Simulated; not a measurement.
# AlN/GaN superlattice along [0001] (80 atoms): cost and accuracy of settings

One fixed geometry of AlN/GaN superlattice along [0001] (80 atoms) is solved on a ladder of settings. A setting counts as converged where the r.m.s. difference of forces stays under 1 % of the r.m.s. force.

Main program and level: unnamed code; Kohn-Sham DFT, PBE, PAW (set soft_2), plane waves.

## 1. Set-up

The cell holds 80 atoms: 32 Al, 40 N and 8 Ga. Its edges and angles: a = 6.224 Å, b = 6.224 Å, c = 25.177 Å, α = 90.0°, β = 90.0°, γ = 120.0°. It derives from AlN and GaN. Wurtzite lattice with in-plane constant 3.112 Å; 4 periods of AlN and 1 of GaN along [0001], 2 x 2 in-plane cells; the two parts stretched along z by 1.0 and 1.0536; no plane holds both Al and Ga; every coordinate displaced by a Gaussian of 0.02 Å. Regions: AlN, 64 atoms (32 Al and 32 N); GaN, 16 atoms (8 Ga and 8 N).

As a file:

```cif
data_structure
_symmetry_space_group_name_H-M 'P 1'
_symmetry_Int_Tables_number 1
_cell_length_a 6.2240
_cell_length_b 6.2240
_cell_length_c 25.1770
_cell_angle_alpha 90.000
_cell_angle_beta 90.000
_cell_angle_gamma 120.000
_cell_volume 844.65
loop_
_atom_site_label
_atom_site_type_symbol
_atom_site_fract_x
_atom_site_fract_y
_atom_site_fract_z
_atom_site_occupancy
Al1 Al 0.00015 0.00069 0.00002 1
N2 N 0.16840 0.33686 0.02390 1
Al3 Al 0.16781 0.33130 0.09784 1
N4 N 0.00301 0.00441 0.12186 1
Al5 Al 0.00264 0.00071 0.19800 1
N6 N 0.16196 0.33365 0.22067 1
Al7 Al 0.16648 0.32652 0.29681 1
N8 N 0.00074 0.99853 0.31947 1
Al9 Al 0.99594 0.99879 0.39597 1
N10 N 0.16317 0.33529 0.41831 1
Al11 Al 0.16466 0.33660 0.49325 1
N12 N 0.00376 0.99593 0.51922 1
Al13 Al 0.99619 0.99867 0.59329 1
N14 N 0.16613 0.33941 0.61746 1
Al15 Al 0.16278 0.32895 0.69242 1
N16 N 0.99509 0.99904 0.71661 1
Ga17 Ga 0.99323 0.99841 0.79103 1
N18 N 0.16828 0.33536 0.81526 1
Ga19 Ga 0.16925 0.32895 0.89635 1
N20 N 0.00198 0.00094 0.91979 1
Al21 Al 0.00215 0.50025 0.99909 1
N22 N 0.17009 0.83385 0.02466 1
Al23 Al 0.16414 0.83591 0.09822 1
N24 N 0.99622 0.49719 0.12306 1
Al25 Al 0.00320 0.50547 0.19941 1
N26 N 0.16524 0.83241 0.22042 1
Al27 Al 0.16667 0.83508 0.29727 1
N28 N 0.00455 0.50004 0.32117 1
Al29 Al 0.00122 0.50481 0.39591 1
N30 N 0.16963 0.83411 0.41827 1
Al31 Al 0.16672 0.83853 0.49512 1
N32 N 0.99970 0.50291 0.51779 1
Al33 Al 0.99859 0.49297 0.59419 1
N34 N 0.16223 0.83119 0.61735 1
Al35 Al 0.16477 0.82605 0.69227 1
N36 N 0.99109 0.49410 0.71619 1
Ga37 Ga 0.98641 0.49273 0.79160 1
N38 N 0.16192 0.83518 0.81718 1
Ga39 Ga 0.17232 0.83103 0.89541 1
N40 N 0.99750 0.49807 0.92094 1
Al41 Al 0.50191 0.00084 0.99983 1
N42 N 0.66997 0.34112 0.02377 1
Al43 Al 0.66829 0.32994 0.09838 1
N44 N 0.49429 0.99695 0.12398 1
Al45 Al 0.49518 0.00058 0.19894 1
N46 N 0.66111 0.33255 0.22178 1
Al47 Al 0.66317 0.33463 0.29693 1
N48 N 0.49181 0.99150 0.31951 1
Al49 Al 0.49976 0.99827 0.39425 1
N50 N 0.66874 0.33662 0.42050 1
Al51 Al 0.66807 0.33768 0.49541 1
N52 N 0.49572 0.00117 0.51951 1
Al53 Al 0.49445 0.99217 0.59342 1
N54 N 0.66621 0.33377 0.61835 1
Al55 Al 0.66451 0.33180 0.69358 1
N56 N 0.49559 0.99343 0.71498 1
Ga57 Ga 0.49632 0.99056 0.79069 1
N58 N 0.66762 0.33320 0.81614 1
Ga59 Ga 0.66967 0.33295 0.89533 1
N60 N 0.50130 0.99833 0.92068 1
Al61 Al 0.49776 0.49879 0.99990 1
N62 N 0.66582 0.83186 0.02157 1
Al63 Al 0.66908 0.82910 0.09903 1
N64 N 0.50286 0.50692 0.12346 1
Al65 Al 0.49553 0.50218 0.19886 1
N66 N 0.66610 0.82765 0.22160 1
Al67 Al 0.66614 0.83126 0.29807 1
N68 N 0.49190 0.49875 0.32113 1
Al69 Al 0.49728 0.49806 0.39610 1
N70 N 0.66552 0.83129 0.41860 1
Al71 Al 0.67021 0.83550 0.49556 1
N72 N 0.49994 0.50185 0.51701 1
Al73 Al 0.49449 0.49323 0.59260 1
N74 N 0.66673 0.83634 0.61708 1
Al75 Al 0.66641 0.83668 0.69307 1
N76 N 0.50234 0.50010 0.71674 1
Ga77 Ga 0.49783 0.49560 0.79226 1
N78 N 0.66641 0.83373 0.81676 1
Ga79 Ga 0.66341 0.82852 0.89424 1
N80 N 0.50346 0.50552 0.91919 1
```

Limits known from the start: The cell is under 6 Å thick along two periodic directions, so every atom has periodic images of itself close by, which move with it. The host structure and its lattice constant were typed by rule, without a check against the phase diagram.

## 2. Plane-wave single point

The first run fixes the reference, at a cutoff of 420 eV.

input.yaml

```yaml
crystal:
  lattice:
    - [6.224, 0.0, 0.0]
    - [-3.112, 5.39014, 0.0]
    - [0.0, 0.0, 25.17704]
  atoms:
    - { symbol: Al, position: [0.00015, 0.00069, 2.0e-05] }
    - { symbol: "N", position: [0.1684, 0.33686, 0.0239] }
    - { symbol: Al, position: [0.16781, 0.3313, 0.09784] }
    - { symbol: "N", position: [0.00301, 0.00441, 0.12186] }
    [... 70 atom lines left out ...]
    - { symbol: Al, position: [0.66641, 0.83668, 0.69307] }
    - { symbol: "N", position: [0.50234, 0.5001, 0.71674] }
    - { symbol: Ga, position: [0.49783, 0.4956, 0.79226] }
    - { symbol: "N", position: [0.66641, 0.83373, 0.81676] }
    - { symbol: Ga, position: [0.66341, 0.82852, 0.89424] }
    - { symbol: "N", position: [0.50346, 0.50552, 0.91919] }
kpoints:
  mp_grid: { grid: [3, 3, 1] }
hamiltonian:
  xc: pbe
scf:
  occupations: { method: gaussian, width: 0.025 }
output:
  forces: true
  stress: true
  populations: true
  dos:
    method: { smearing: { sigma: 0.1 } }
    de: 0.1
    projected:
      site_lists:
        Al: [Al]
        Ga: [Ga]
        "N": ["N"]
        AlN: [0, 1, 2, 3, 4, 5, 6, 7, 8, 9, 10, 11, 12, 13, 14, 15, 20, 21, 22, 23, 24, 25, 26, 27, 28, 29, 30, 31, 32, 33, 34, 35, 40, 41, 42, 43, 44, 45, 46, 47, 48, 49, 50, 51, 52, 53, 54, 55, 60, 61, 62, 63, 64, 65, 66, 67, 68, 69, 70, 71, 72, 73, 74, 75]
        GaN: [16, 17, 18, 19, 36, 37, 38, 39, 56, 57, 58, 59, 76, 77, 78, 79]
  eigenvalues: true
  write_density: true
  write_potential: true
  volumetric_format: npy
  elf: true
```

Command:

```
> dft run input.yaml --threads 4 --pin off --max-ram 15872MiB --backend cpu --events-out ev --progress --plain --runs-dir out
```

Numbers of over 12 decimals in the logs are rounded to 6 here.

The program printed:

```text
Engine: dft, aarch64-unknown-linux-gnu
Pseudopotentials: kind: paw
Pseudopotential: Al, paw, valence charge 3, recommended cutoff 420 eV (normal), Al.paw
Pseudopotential: N, paw, valence charge 5, recommended cutoff 420 eV (normal), N.paw
Pseudopotential: Ga, paw, valence charge 13, recommended cutoff 420 eV (normal), Ga.paw
[... 5 lines on functional and potentials left out ...]
Crystal: 80 atoms, lattice volume = 844.645 Å³
Basis set: ecut = 420 eV, 16549 PW (Γ), exchange–correlation on 90×90×360 points (8 copies of the dense FFT grid, shifted against one another)
Bands: 280, of which v1, the nominal top of the filled ones, is band 200 counted from 1 (199 counted from 0)
Symmetry: 1 space group operations
Space group: P1 (ITA 1), of the structure as read, at distance tolerance 9.5e-5 Å
k-points: 5 of 9 (time reversal used)
[... 7 lines on functional and potentials left out ...]
Initial density: superposition of atomic densities (neutral atoms: chi_scale 0, normalization atom), corrected by the library's trained network
Initial wavefunctions: pseudopotential atomic-orbital guess
Functional: x = pbe(κ = 0.804, μ = 0.219515), c = pbe(β = 0.066725)
SCF iter   1: F=—  HF=-62917.055244 eV  |F-HF|=—  |Δ(HF+E_count)|=         —  Δρ=1.33e-3  dr2=9.78e-2  ethr=1.77e-3  ⟨swp⟩=5.8  Hψ=5956  notcnv=0  defer=168
preconditioner: auto → Resta (q_TF=auto, 2.409 Å⁻¹)  ε∞=4.1  [insulator: Δε(μ)=3.052 eV  Ē_g=14.524 eV  σ=0.025 eV  W_gap=1.00  n_scr=216 (ndim 8)  ℏωp=25.6 eV  f_vac=0.000  D(μ)=0.00/eV (n_scr^D=0)  ε∞_Penn≈4.1]
SCF iter   2: F=—  HF=-62917.046469 eV  |F-HF|=—  |Δ(HF+E_count)|=   8.78e-3  Δρ=8.40e-4  dr2=5.98e-2  ethr=2.45e-5  ⟨swp⟩=2.0  Hψ=2034  notcnv=0  defer=323
SCF iter   3: F=—  HF=-62917.037551 eV  |F-HF|=—  |Δ(HF+E_count)|=   8.92e-3  Δρ=4.05e-4  dr2=1.00e-2  ethr=1.50e-5  ⟨swp⟩=3.6  Hψ=1396  notcnv=0  defer=323
SCF iter   4: F=—  HF=-62917.035450 eV  |F-HF|=—  |Δ(HF+E_count)|=   2.10e-3  Δρ=2.88e-4  dr2=2.98e-3  ethr=2.50e-6  ⟨swp⟩=2.0  Hψ=1987  notcnv=0  defer=377
SCF iter   5: F=—  HF=-62917.034894 eV  |F-HF|=—  |Δ(HF+E_count)|=   5.55e-4  Δρ=1.21e-4  dr2=5.01e-4  ethr=7.45e-7  ⟨swp⟩=2.0  Hψ=1916  notcnv=0  defer=377
SCF iter   6: F=—  HF=-62917.034785 eV  |F-HF|=—  |Δ(HF+E_count)|=   1.10e-4  Δρ=4.76e-5  dr2=8.72e-5  ethr=1.25e-7  ⟨swp⟩=2.0  Hψ=1699  notcnv=0  defer=377
SCF iter   7: F=—  HF=-62917.034554 eV  |F-HF|=—  |Δ(HF+E_count)|=   2.31e-4  Δρ=1.85e-5  dr2=6.20e-6  ethr=2.18e-8  ⟨swp⟩=2.0  Hψ=1917  notcnv=0  defer=377
SCF iter   8: F=—  HF=-62917.034553 eV  |F-HF|=—  |Δ(HF+E_count)|=   9.04e-7  Δρ=7.02e-6  dr2=5.27e-7  ethr=1.55e-9  ⟨swp⟩=2.0  Hψ=2004  notcnv=0  defer=377
SCF iter   9: F=—  HF=-62917.034553 eV  |F-HF|=—  |Δ(HF+E_count)|=   7.35e-8  Δρ=3.92e-6  dr2=1.46e-7  ethr=2.50e-11  ⟨swp⟩=20.2  Hψ=13230  notcnv=0
SCF iter  10: F=-62917.034553 eV  HF=-62917.034553 eV  |F-HF|=3.59e-8  |Δ(HF+E_count)|=   8.81e-8  Δρ=1.04e-6  dr2=4.36e-8  ethr=2.50e-11  ⟨swp⟩=7.0  Hψ=7101  notcnv=0
SCF 1 converged in 10 iterations: F = -62917.034553 eV  dr2 = 4.36e-8
  greatest PAW one-centre occupation: 0.995 electrons in one spin orbital (limit 2), on the Ga atom at site 36 (counted from 0), in its partial waves of l = 2
SCF converged after 10 iterations
Free energy (F): -62917.034553 eV
Harris-Foulkes:  -62917.034553 eV  (|F-HF|=3.59e-8)
Internal energy: -62917.034553 eV  (E = F + TS)
E sigma→0 (E₀):  -62917.034553 eV
Fermi energy:    9.980146 eV
--- Per-component energies (eV) ---
  E_band       = 394.131840
  E_kinetic    = 7096.984472
  E_local      = -67408.462311  (includes V_loc(G=0)·N_el)
  E_nonlocal   = 5570.392387
  E_hartree    = 31955.601440
  E_xc         = -4296.059473
  E_vxc        = -4537.102615  (∫ρ·V_xc dr)
  E_paw        = -36006.255958  (= ΣΔE_a)
  E_vpaw       = -4238.892329  (= ΣTr[D̂ρ^β])
  E_aug_tail   = 0.002651  (compensation charges beyond the density's cutoff)
  E_ewald      = 170.762239
  E_smearing   = -0.000000  (= −TS)
  E_closure    = -0.000000  (closes the sum)
  Σ components = -62917.034553   (vs F -62917.034553, Δ=0.00e0)
--- Forces (eV/Å), atoms counted from 1 ---
  atom   1  Al     0.22909862    -0.13785622    -1.14254071
  atom   2  N      0.01453584    -0.42956911    -0.73804322
  atom   3  Al    -0.27770292     0.85421829     1.00877068
  atom   4  N     -0.15657351    -0.33504199     0.09084441
  atom   5  Al    -0.63607824    -0.10324644    -0.28664100
  atom   6  N      0.38382688    -0.22129348     0.66050649
  atom   7  Al    -0.76367355     0.60672307    -0.23982026
  atom   8  N     -0.29843343    -0.17064097     0.59246539
  atom   9  Al     0.46747926     0.14775253    -0.24423829
  atom  10  N      0.26770922    -0.40933447     0.30650716
  atom  11  Al     0.16708706    -0.23016135     0.40591380
  atom  12  N     -1.01501096     0.96540861    -0.64990733
  atom  13  Al     0.27937518     0.07998020     0.69324888
  atom  14  N      0.62379692    -0.97482412    -0.20026677
[...]
atom  79  Ga     0.40293158     0.99862452    -0.24148783
  atom  80  N      0.21519826    -0.99012270     1.97241840
  max |Σ_I F_I| component: 8.76e-5 eV/Å
--- Stress (GPa, compression-positive) ---
        7.846401       0.488282       0.082640
        0.488277       6.836109      -0.401770
        0.082637      -0.401771       4.641091
  P = ⅓ Tr σ = 6.4412 GPa (64.412 kbar)
--- Band table (eV; the first three rows and the last of 5) ---
  k-point 0: bands = ["-7.6762", "-7.5656", "-7.4184", "-7.1438", [... 264 levels ...], "17.5282", "17.7535", "17.8515", "17.8993", "17.9335", "17.9788", "18.1209", "18.2209", "18.2792", "18.4802", "18.5174", "18.5369"]
[...]
--- Löwdin populations: 80 sites ---
  site symbol       q [e]
     0     Al      1.9094
     1      N      6.0394
     2     Al      1.9032
[...]
79      N      5.8014
  spilling = 0.005864 (of n_electrons = 400.000000)
```

Run time: 94 s. Hardware: 4 threads of Arm Neoverse V2, shared host; peak memory 4.7 GiB.

Reading the cycles: dr2 is the Hartree energy of the density residual (eV), the measure of convergence; HF is the Harris–Foulkes estimate of the energy, which meets the free energy F at convergence.

The run gave:

```
free energy                                      : -62917.0346 eV
free energy per atom                             : -786.4629 eV/atom
SCF cycles                                       : 10
pressure                                         : 6.441 GPa
r.m.s. force component                           : 0.5933 eV/Å
longest force                                    : 2.217 eV/Å
Fermi energy                                     : 9.98 eV
gap (highest filled to lowest empty level) : 2.92 eV
spilling of the projection                       : 0.005864
```

The r.m.s. force component of 0.59 eV/Å and the pressure of 6.4 GPa set the scale for the differences below.

## 3. Support functions high

With localised support functions most steps grow linearly with size, though the diagonalisation grows faster unless the density matrix is cut; this run measures error and cost at this size. The level high gives here a grid of 48×48×150 points and a radius of 4.13 Å.

This step: Kohn-Sham DFT, PBE, PAW (set soft_2), localised support functions (high).

input.yaml, the sections that differ from step 2:

```yaml
scf:
  occupations: { method: gaussian, width: 0.025 }
  eigensolver: { kind: { support_functions: { accuracy: high } } }
  mixing: { beta: 0.2 }
  max_iter: 150
output:
  forces: true
  stress: true
# crystal, kpoints, hamiltonian: as in step 2
```

The program printed:

```text
Warning: scf.eigensolver.kind.support_functions: disabling space-group detection — the functions' gradient is summed over unrotated k-points, so no spatial operation reduces the k-mesh or symmetrises the density; time reversal is kept, so that k and −k are solved as one point where they differ and the mesh holds both, and exact exchange and, on two spinor components, a DFT+U term hold to it where the run has them: [...]
settings of this run that can trade accuracy for cost: scf.eigensolver.kind.support_functions [...]
[...]
Crystal: 80 atoms, lattice volume = 844.645 Å³
Basis set: ecut = 420 eV, 16549 PW (Γ), exchange–correlation on 120×120×384 points (8 copies of the dense FFT grid, shifted against one another)
Bands: 240, of which v1, the nominal top of the filled ones, is band 200 counted from 1 (199 counted from 0)
Symmetry: 1 space group operations
k-points: 5 of 9 (time reversal used)
[...]
Eigensolver: Support functions (high, 48×48×150 points, laid for a spacing of at most 0.171373 Å, radius 4.132188 Å, 1 species' potentials softened for the grid, 3 wholly corrected for its errors in the mean over positions, 3 with the egg-box correction, energy correction by stochastic trace)
[...]
SCF iter   1: F=—  HF=-62923.873989 eV  |F-HF|=—  |Δ(HF+E_count)|=         —  Δρ=1.35e-1  dr2=1.73e2  ethr=1.00e-1
[...]
SCF iter  20: F=—  HF=-62917.284693 eV  |F-HF|=—  |Δ(HF+E_count)|=   3.29e-4  Δρ=2.39e-6  dr2=2.89e-8  ethr=2.27e-11  κ⁻¹=3.7e-6(r=7)
SCF iter  21: F=-62917.284779 eV  HF=-62917.284779 eV  |F-HF|=7.46e-9  |Δ(HF+E_count)|=   8.55e-5  Δρ=1.86e-6  dr2=1.73e-8  ethr=7.21e-12
SCF 1 converged in 21 iterations: F = -62917.288011 eV  dr2 = 1.73e-8
[...]
SCF converged after 21 iterations
Stability not checked: this state was not tested for a lower state beside it, because the mixer in use, unlike msr1, does not test its closes by its own steps (another_mixer; see scf.mixing.algorithm and scf.lower_state_search)
Free energy (F): -62917.288011 eV
[...]
Internal energy: -62917.288011 eV  (E = F + TS)
E sigma→0 (E₀):  -62917.288011 eV
Fermi energy:    9.980133 eV
[...]
Σ components = -62917.288011   (vs F -62917.288011, Δ=0.00e0)
--- Forces (eV/Å), atoms counted from 1 ---
  atom   1  Al     0.22906137    -0.13790539    -1.14243689
  atom   2  N      0.01456159    -0.42977862    -0.73869332
  atom   3  Al    -0.27769235     0.85431788     1.00884392
  atom   4  N     -0.15678302    -0.33530910     0.09081639
[...]
atom  80  N      0.21496487    -0.99006900     1.97167599
  max |Σ_I F_I| component: 1.00e-3 eV/Å
--- Stress (GPa, compression-positive) ---
        7.828960       0.488293       0.082805
        0.488288       6.818470      -0.401372
        0.082802      -0.401373       4.622618
  P = ⅓ Tr σ = 6.4233 GPa (64.233 kbar)
--- Band table (eV; the first three rows and the last of 5) ---
[...]
guard bands above this table: 34 of the run's 240 bands (output.publish_guard_bands: true publishes all)
[...]
```

Run time: 8.4 min. Hardware: 4 threads; peak memory 5.8 GiB; 33 min of CPU time.

The program notes that the band table was not solved further than the SCF left it and it switched symmetry off.

Keys that differ from the reference: support_functions.accuracy = "high", scf.max_iter = 150 and scf.mixing.beta = 0.2.

Forces differ from the reference by 0.29 meV/Å r.m.s., 0.049 % of their size, well within a tolerance of 1 %; the energy by -3.2 meV/atom. It took 8.4 min and 21 cycles; the reference's time can't be set against it, since the two runs asked for unlike analyses.

## 4. Cutoff 600 eV

The basis is enlarged, to see how much basis error the reference still holds. It goes from 420 to 600 eV.

This step: Kohn-Sham DFT, PBE, PAW (set soft_2), plane waves.

input.yaml, the sections that differ from step 3:

```yaml
scf:
  occupations: { method: gaussian, width: 0.025 }
output:
  forces: true
  stress: true
  populations: true
  dos:
    method: { smearing: { sigma: 0.15 } }
    de: 0.1
    projected:
      site_lists:
        Al: [Al]
        Ga: [Ga]
        "N": ["N"]
        AlN: [0, 1, 2, 3, 4, 5, 6, 7, 8, 9, 10, 11, 12, 13, 14, 15, 20, 21, 22, 23, 24, 25, 26, 27, 28, 29, 30, 31, 32, 33, 34, 35, 40, 41, 42, 43, 44, 45, 46, 47, 48, 49, 50, 51, 52, 53, 54, 55, 60, 61, 62, 63, 64, 65, 66, 67, 68, 69, 70, 71, 72, 73, 74, 75]
        GaN: [16, 17, 18, 19, 36, 37, 38, 39, 56, 57, 58, 59, 76, 77, 78, 79]
  eigenvalues: true
basis:
  ecutwfc: "600 eV"
# crystal, kpoints, hamiltonian: as in step 3
```

The program printed:

```text
[...]
Crystal: 80 atoms, lattice volume = 844.645 Å³
Basis set: ecut = 600 eV, 28241 PW (Γ), exchange–correlation on 100×100×432 points (8 copies of the dense FFT grid, shifted against one another)
Bands: 280, of which v1, the nominal top of the filled ones, is band 200 counted from 1 (199 counted from 0)
Symmetry: 1 space group operations
[...]
k-points: 5 of 9 (time reversal used)
[...]
SCF iter   1: F=—  HF=-62917.280756 eV  |F-HF|=—  |Δ(HF+E_count)|=         —  Δρ=1.44e-3  dr2=9.92e-2  ethr=1.77e-3  ⟨swp⟩=6.0  Hψ=6204  notcnv=0  defer=124
[...]
SCF iter   9: F=—  HF=-62917.259156 eV  |F-HF|=—  |Δ(HF+E_count)|=   1.27e-8  Δρ=3.76e-6  dr2=1.17e-7  ethr=2.50e-11  ⟨swp⟩=15.6  Hψ=8635  notcnv=0
SCF iter  10: F=-62917.259156 eV  HF=-62917.259156 eV  |F-HF|=3.05e-8  |Δ(HF+E_count)|=   5.18e-8  Δρ=1.00e-6  dr2=3.10e-8  ethr=2.50e-11  ⟨swp⟩=4.0  Hψ=4398  notcnv=0
SCF 1 converged in 10 iterations: F = -62917.259156 eV  dr2 = 3.10e-8
[...]
SCF converged after 10 iterations
Free energy (F): -62917.259156 eV
[...]
Internal energy: -62917.259156 eV  (E = F + TS)
E sigma→0 (E₀):  -62917.259156 eV
Fermi energy:    9.980178 eV
[...]
Σ components = -62917.259156   (vs F -62917.259156, Δ=0.00e0)
--- Forces (eV/Å), atoms counted from 1 ---
  atom   1  Al     0.22917305    -0.13785895    -1.14269906
  atom   2  N      0.01453660    -0.42983176    -0.73880088
  atom   3  Al    -0.27769784     0.85442293     1.00883583
  atom   4  N     -0.15684896    -0.33534214     0.09094397
[...]
atom  80  N      0.21511424    -0.99022140     1.97270554
  max |Σ_I F_I| component: 7.49e-5 eV/Å
--- Stress (GPa, compression-positive) ---
        7.840579       0.488185       0.082782
        0.488180       6.829391      -0.401738
        0.082780      -0.401739       4.632492
  P = ⅓ Tr σ = 6.4342 GPa (64.342 kbar)
--- Band table (eV; the first three rows and the last of 5) ---
[...]
--- Löwdin populations: 80 sites ---
  site symbol       q [e]
     0     Al      1.9099
     1      N      6.0386
     2     Al      1.9037
[...]
79      N      5.8009
  spilling = 0.005888 (of n_electrons = 400.000000)
```

Run time: 2.2 min. Hardware: 4 threads; peak memory 7.3 GiB.

Forces differ from the reference by 0.33 meV/Å r.m.s., 0.056 % of their size, well within a tolerance of 1 %; the energy by -2.8 meV/atom. It took 2.2 min and 10 cycles; the reference's time can't be set against it, since the two runs asked for unlike analyses.

[end of part 1 of 3]

[Logs are printed without paths, hosts, clocks, repeated set-up lines and the standing remarks that a program may print on its own settings, such as how far it seeks lower states.]

[Hosts, paths, dates, database ids (printed as entryN), source tags and the programs' standing remarks are cut or masked in the printed files.]
